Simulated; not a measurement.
# TiC/GaN/TaC: conductance against the thickness of the layer, part 5 of 7

Wanted: T(E), the conductance and its decay constant for TiC/GaN/TaC. The lower electrode is TiC rock salt(111), the upper one TaC rock salt(111); the barrier is GaN wurtzite(0001) (whole bilayers). In the first transport cell, after relaxation, the nearest pair of electrode and barrier is C–N at 3.14 Å, at a slant, too long for a bond, at the lower face and C–Ga at 2.52 Å, at a slant, at the upper one. A gap without bonds adds to the barrier. All share a net of side 3.062 Å, which strains the lower electrode by +0.0 %, the upper one by -3.3 % and the barrier by -4.9 %, against typed lattice constants near PBE's. The first steps treat the bulk electrodes alone.

PBE DFT, plane waves, PAW files (the session's first sound run).

So far, transmission at the Fermi level (a spin, zone mean): step 5 (T(E) of the junction) 0.0404; step 6 (conductance, atomic planes in the barrier 4, gap between the electrodes 7.79 Å) 0.136; step 7 (conductance on a fine mesh, 38 atoms) 0.0351. Also channels of the lower lead: step 5 0.333; step 7 0.36.

**8. Conductance, atomic planes in the barrier 12, gap between the electrodes 18.51 Å**

Level of this step: PBE DFT, plane waves, PAW files; ballistic transmission by layer matching between semi-infinite leads.

System of this step: TiC/GaN/TaC. The cell holds 42 atoms: 16 C, 7 Ti, 6 N, 6 Ga and 7 Ta. Its edges and angles: a = 3.062 Å, b = 3.062 Å, c = 67.961 Å, α = 90.0°, β = 90.0°, γ = 120.0°. Regions: left electrode, 15 atoms (8 C and 7 Ti); barrier, 12 atoms (6 N and 6 Ga); right electrode, 15 atoms (8 C and 7 Ta). Vacuum lies along c.

Barrier layers are added or taken out in the middle, and the relaxed faces stay.

The input, input.yaml:

```yaml
crystal:
  lattice:
    - [3.062, 0.0, 0.0]
    - [-1.531, 2.6517697864, 0.0]
    - [0.0, 0.0, 67.9608600686]
  atoms:
    - { symbol: C, position: [0.66666667, 0.33333333, 0.1030004622] }
    - { symbol: Ti, position: [0.0, 0.0, 0.1214132603] }
    - { symbol: C, position: [0.33333333, 0.66666667, 0.1398260583] }
    - { symbol: Ti, position: [0.66666667, 0.33333333, 0.1582388564] }
    - { symbol: C, position: [0.0, 0.0, 0.1766516544] }
    - { symbol: Ti, position: [0.33333333, 0.66666667, 0.1950644524] }
    - { symbol: C, position: [0.66666667, 0.33333333, 0.2134772505] }
    - { symbol: Ti, position: [0.0, 0.0, 0.2318900485] }
    - { symbol: C, position: [0.33333333, 0.66666667, 0.2503028466] }
    - { symbol: Ti, position: [0.66666667, 0.33333333, 0.2687156446] }
    - { symbol: C, position: [0.0, 0.0, 0.2871284427] }
    - { symbol: Ti, position: [0.33333333, 0.66666667, 0.3055412407] }
    - { symbol: C, position: [0.66666667, 0.33333333, 0.3239540388] }
    - { symbol: Ti, position: [0.0, 0.0, 0.3423668368] }
    - { symbol: C, position: [0.33333333, 0.66666667, 0.3547888744] }
    - { symbol: "N", position: [0.66666667, 0.33333333, 0.3929842992] }
    - { symbol: Ga, position: [0.0, 0.0, 0.4012858734] }
    - { symbol: "N", position: [0.0, 0.0, 0.4312761923] }
    - { symbol: Ga, position: [0.66666667, 0.33333333, 0.4414376616] }
    - { symbol: "N", position: [0.66666667, 0.33333333, 0.4706354403] }
    - { symbol: Ga, position: [0.0, 0.0, 0.4810623304] }
    - { symbol: "N", position: [0.0, 0.0, 0.510113764] }
    - { symbol: Ga, position: [0.66666667, 0.33333333, 0.5202752332] }
    - { symbol: "N", position: [0.66666667, 0.33333333, 0.5494730119] }
    - { symbol: Ga, position: [0.0, 0.0, 0.559899902] }
    - { symbol: "N", position: [0.0, 0.0, 0.5889513356] }
    - { symbol: Ga, position: [0.66666667, 0.33333333, 0.6006279842] }
    - { symbol: C, position: [0.0, 0.0, 0.6271048148] }
    - { symbol: Ta, position: [0.33333333, 0.66666667, 0.6438297619] }
    - { symbol: C, position: [0.66666667, 0.33333333, 0.6633043601] }
    - { symbol: Ta, position: [0.0, 0.0, 0.6827789582] }
    - { symbol: C, position: [0.33333333, 0.66666667, 0.7022535563] }
    - { symbol: Ta, position: [0.66666667, 0.33333333, 0.7217281545] }
    - { symbol: C, position: [0.0, 0.0, 0.7412027526] }
    - { symbol: Ta, position: [0.33333333, 0.66666667, 0.7606773508] }
    - { symbol: C, position: [0.66666667, 0.33333333, 0.7801519489] }
    - { symbol: Ta, position: [0.0, 0.0, 0.7996265471] }
    - { symbol: C, position: [0.33333333, 0.66666667, 0.8191011452] }
    - { symbol: Ta, position: [0.66666667, 0.33333333, 0.8385757433] }
    - { symbol: C, position: [0.0, 0.0, 0.8580503415] }
    - { symbol: Ta, position: [0.33333333, 0.66666667, 0.8775249396] }
    - { symbol: C, position: [0.66666667, 0.33333333, 0.8969995378] }
kpoints:
  mp_grid: { grid: [12, 12, 1] }
scf:
  occupations: { method: fermi_dirac, width: 0.1 }
  max_iter: 150
hamiltonian:
  xc: pbe
output:
  transmission:
    kmesh: [30, 30]
    e_range: [-0.26, 0.27]
    de: 0.0375
    leads: [[6, 8], [34, 36]]
```

Started as:

```
> dft run input.yaml --threads 4 --pin off --max-ram 12288MiB --backend cpu --events-out ev --progress --plain --runs-dir out
```

Numbers of over 12 decimals in the logs are rounded to 6 here.

Output:

```text
[...]
Crystal: 42 atoms, lattice volume = 551.823 Å³
Basis set: ecut = 420 eV, 10739 PW (Γ)
Bands: 216, of which v1, the nominal top of the filled ones, is band 174 counted from 1 (173 counted from 0)
Symmetry: 6 space group operations
[...]
k-points: 19 of 144 (time reversal used)
[...]
channels       : 3.600000e-1 a spin
[...]
slowest decay  : 0.0110 /Å at (0.2333, 0.0667)
[...]
filled         : 10.8 meV under the level at which it is neutral
    channels       : 1.193333e0 a spin
[...]
slowest decay  : 0.1795 /Å at (0.3333, 0.3000)
  junction   : crystal 0 to crystal 1, 15.66 to 51.56 Å
    transmission   : 1.503903e-2 a spin
[...]
resistance     : 8.8361e-2 Ω µm² beyond half of each lead's own
[key lines of the parts left out:]
SCF converged after 13 iterations
Free energy (F): -116048.244322 eV
Fermi energy:    10.703886 eV
```

Wall time 4.1 min (4 threads of Arm Neoverse V1, shared host); peak memory 3.5 GiB; 16 min of CPU time.

G = 1.1e13 S/m² (1/G = 0.0903 Ω µm²), 0.30 times the step before of this kind. The largest error estimate is 30 %, from the leads' potential steps. In the worse lead the potential repeats within 24.2 meV, which the program lets pass, though it still puts 30 % of error on the junction's conductance through them.

**9. Conductance on a fine mesh, atomic planes in the barrier 16, gap between the electrodes 23.86 Å**

System of this step: TiC/GaN/TaC. The cell holds 46 atoms: 16 C, 7 Ti, 8 N, 8 Ga and 7 Ta. Its edges and angles: a = 3.062 Å, b = 3.062 Å, c = 73.319 Å, α = 90.0°, β = 90.0°, γ = 120.0°. Regions: left electrode, 15 atoms (8 C and 7 Ti); barrier, 16 atoms (8 N and 8 Ga); right electrode, 15 atoms (8 C and 7 Ta). Vacuum lies along c.

Barrier layers are added or taken out in the middle, and the relaxed faces stay.

The input, input.yaml:

```yaml
crystal:
  lattice:
    - [3.062, 0.0, 0.0]
    - [-1.531, 2.6517697864, 0.0]
    - [0.0, 0.0, 73.3187292422]
  atoms:
    - { symbol: C, position: [0.66666667, 0.33333333, 0.0954735587] }
    - { symbol: Ti, position: [0.0, 0.0, 0.1125408157] }
    - { symbol: C, position: [0.33333333, 0.66666667, 0.1296080726] }
    - { symbol: Ti, position: [0.66666667, 0.33333333, 0.1466753296] }
    - { symbol: C, position: [0.0, 0.0, 0.1637425865] }
    - { symbol: Ti, position: [0.33333333, 0.66666667, 0.1808098435] }
    - { symbol: C, position: [0.66666667, 0.33333333, 0.1978771004] }
    - { symbol: Ti, position: [0.0, 0.0, 0.2149443574] }
    - { symbol: C, position: [0.33333333, 0.66666667, 0.2320116143] }
    - { symbol: Ti, position: [0.66666667, 0.33333333, 0.2490788713] }
    - { symbol: C, position: [0.0, 0.0, 0.2661461282] }
    - { symbol: Ti, position: [0.33333333, 0.66666667, 0.2832133852] }
    - { symbol: C, position: [0.66666667, 0.33333333, 0.3002806421] }
    - { symbol: Ti, position: [0.0, 0.0, 0.3173478991] }
    - { symbol: C, position: [0.33333333, 0.66666667, 0.3288621788] }
    - { symbol: "N", position: [0.66666667, 0.33333333, 0.3642664192] }
    - { symbol: Ga, position: [0.0, 0.0, 0.3719613443] }
    - { symbol: "N", position: [0.0, 0.0, 0.3997600785] }
    - { symbol: Ga, position: [0.66666667, 0.33333333, 0.4091789841] }
    - { symbol: "N", position: [0.66666667, 0.33333333, 0.4362430941] }
    - { symbol: Ga, position: [0.0, 0.0, 0.4459080246] }
    - { symbol: "N", position: [0.0, 0.0, 0.4728364838] }
    - { symbol: Ga, position: [0.66666667, 0.33333333, 0.4822553894] }
    - { symbol: "N", position: [0.66666667, 0.33333333, 0.5093194994] }
    - { symbol: Ga, position: [0.0, 0.0, 0.5189844299] }
    - { symbol: "N", position: [0.0, 0.0, 0.5459128891] }
    - { symbol: Ga, position: [0.66666667, 0.33333333, 0.5553317947] }
    - { symbol: "N", position: [0.66666667, 0.33333333, 0.5823959047] }
    - { symbol: Ga, position: [0.0, 0.0, 0.5920608352] }
    - { symbol: "N", position: [0.0, 0.0, 0.6189892944] }
    - { symbol: Ga, position: [0.66666667, 0.33333333, 0.6298126555] }
    - { symbol: C, position: [0.0, 0.0, 0.6543546545] }
    - { symbol: Ta, position: [0.33333333, 0.66666667, 0.6698574026] }
    - { symbol: C, position: [0.66666667, 0.33333333, 0.6879088671] }
    - { symbol: Ta, position: [0.0, 0.0, 0.7059603316] }
    - { symbol: C, position: [0.33333333, 0.66666667, 0.7240117961] }
    - { symbol: Ta, position: [0.66666667, 0.33333333, 0.7420632607] }
    - { symbol: C, position: [0.0, 0.0, 0.7601147252] }
    - { symbol: Ta, position: [0.33333333, 0.66666667, 0.7781661897] }
    - { symbol: C, position: [0.66666667, 0.33333333, 0.7962176542] }
    - { symbol: Ta, position: [0.0, 0.0, 0.8142691187] }
    - { symbol: C, position: [0.33333333, 0.66666667, 0.8323205832] }
    - { symbol: Ta, position: [0.66666667, 0.33333333, 0.8503720478] }
    - { symbol: C, position: [0.0, 0.0, 0.8684235123] }
    - { symbol: Ta, position: [0.33333333, 0.66666667, 0.8864749768] }
    - { symbol: C, position: [0.66666667, 0.33333333, 0.9045264413] }
kpoints:
  mp_grid: { grid: [12, 12, 1] }
scf:
  occupations: { method: fermi_dirac, width: 0.1 }
  max_iter: 150
hamiltonian:
  xc: pbe
output:
  transmission:
    kmesh: [30, 30]
    e_range: [-0.26, 0.27]
    de: 0.0375
    leads: [[6, 8], [38, 40]]
```

Output:

```text
[...]
Crystal: 46 atoms, lattice volume = 595.327 Å³
Basis set: ecut = 420 eV, 11597 PW (Γ)
Bands: 238, of which v1, the nominal top of the filled ones, is band 192 counted from 1 (191 counted from 0)
Symmetry: 6 space group operations
[...]
k-points: 19 of 144 (time reversal used)
[...]
channels       : 3.600000e-1 a spin
[...]
slowest decay  : 0.0110 /Å at (0.2333, 0.0667)
[...]
filled         : 11.0 meV under the level at which it is neutral
    channels       : 1.193333e0 a spin
[...]
slowest decay  : 0.1795 /Å at (0.3333, 0.3000)
  junction   : crystal 0 to crystal 1, 15.66 to 56.92 Å
    transmission   : 5.187872e-3 a spin
[...]
resistance     : 4.4628e-1 Ω µm² beyond half of each lead's own
[key lines of the parts left out:]
SCF converged after 14 iterations
Free energy (F): -124383.760413 eV
Fermi energy:    10.722363 eV
```

It took 5.1 min on 4 threads; peak memory 4.1 GiB.

G = 2.2e12 S/m² (1/G = 0.448 Ω µm²), 0.20 times the step before of this kind. The largest error estimate is 39 %, from the mesh across the current. In the worse lead the potential repeats within 24.2 meV, which the program lets pass, though it still puts 29 % of error on the junction's conductance through them.

**10. The series together**

Times are for 4 threads of Arm Neoverse V1, shared host. The runs compared:

```
no.  gap between the electrodes (Å)  junction conductance (S/m²)  resistance-area product beyond the leads (Ω um²)     time  memory (GiB)
  1                            7.79                      1.26e14                                          0.006001  2.6 min           2.6
  2                           13.15                      3.72e13                                           0.02496  3.3 min           3.0
  3                           18.51                      1.11e13                                           0.08836  4.1 min           3.5
  4                           23.86                      2.23e12                                            0.4463  5.1 min           4.1
```

The runs together. Transmission, zone mean against energy, zero at the Fermi level:

```
energy (eV)    7.79   13.15    18.51    23.86
     -0.260  0.0980  0.0310  0.00237   6.2e-4
     -0.223  0.0944  0.0258  0.00220   4.0e-4
     -0.185   0.101  0.0425  0.00494   6.8e-4
     -0.147   0.101  0.0421  0.00754  0.00121
     -0.110   0.103  0.0470  0.00919  0.00149
     -0.072   0.107  0.0494   0.0111  0.00190
     -0.035   0.139  0.0477   0.0125  0.00217
      0.003   0.136  0.0351   0.0150  0.00519
      0.040   0.133  0.0385   0.0105  0.00180
      0.077   0.123  0.0312   0.0120  0.00244
      0.115   0.117  0.0229  0.00562   8.7e-4
      0.152   0.101  0.0190  0.00353   5.6e-4
      0.190  0.0922  0.0183  0.00305   4.6e-4
      0.228  0.0820  0.0143  0.00230   3.8e-4
      0.265  0.0772  0.0113  0.00122   1.6e-4
```

**11. Fit against thickness**

This step: Fit of the logarithm of the conductance against the barrier's thickness, from PBE DFT, plane waves, PAW files.

No new run: the logarithm is fitted against the thickness.

Numbers from this step:

- decay constant of the conductance: 0.25 Å⁻¹
- r.m.s. misfit of ln G: 0.11

From the end points alone, β = ln(1.26e+14 / 2.23e+12) / 16.07 Å = 4.04 / 16.07 Å = 0.25 Å⁻¹. One end point carries an error estimate of 62 %; a factor of 1.6 on it would move β by 0.03 Å⁻¹.

(Continued in part 6 of 7.)

[Logs are printed without paths, hosts, clocks, repeated set-up lines and the standing remarks that a program may print on its own settings, such as how far it seeks lower states.]

[Hosts, paths, dates, database ids (printed as entryN), source tags and the programs' standing remarks are cut or masked in the printed files.]
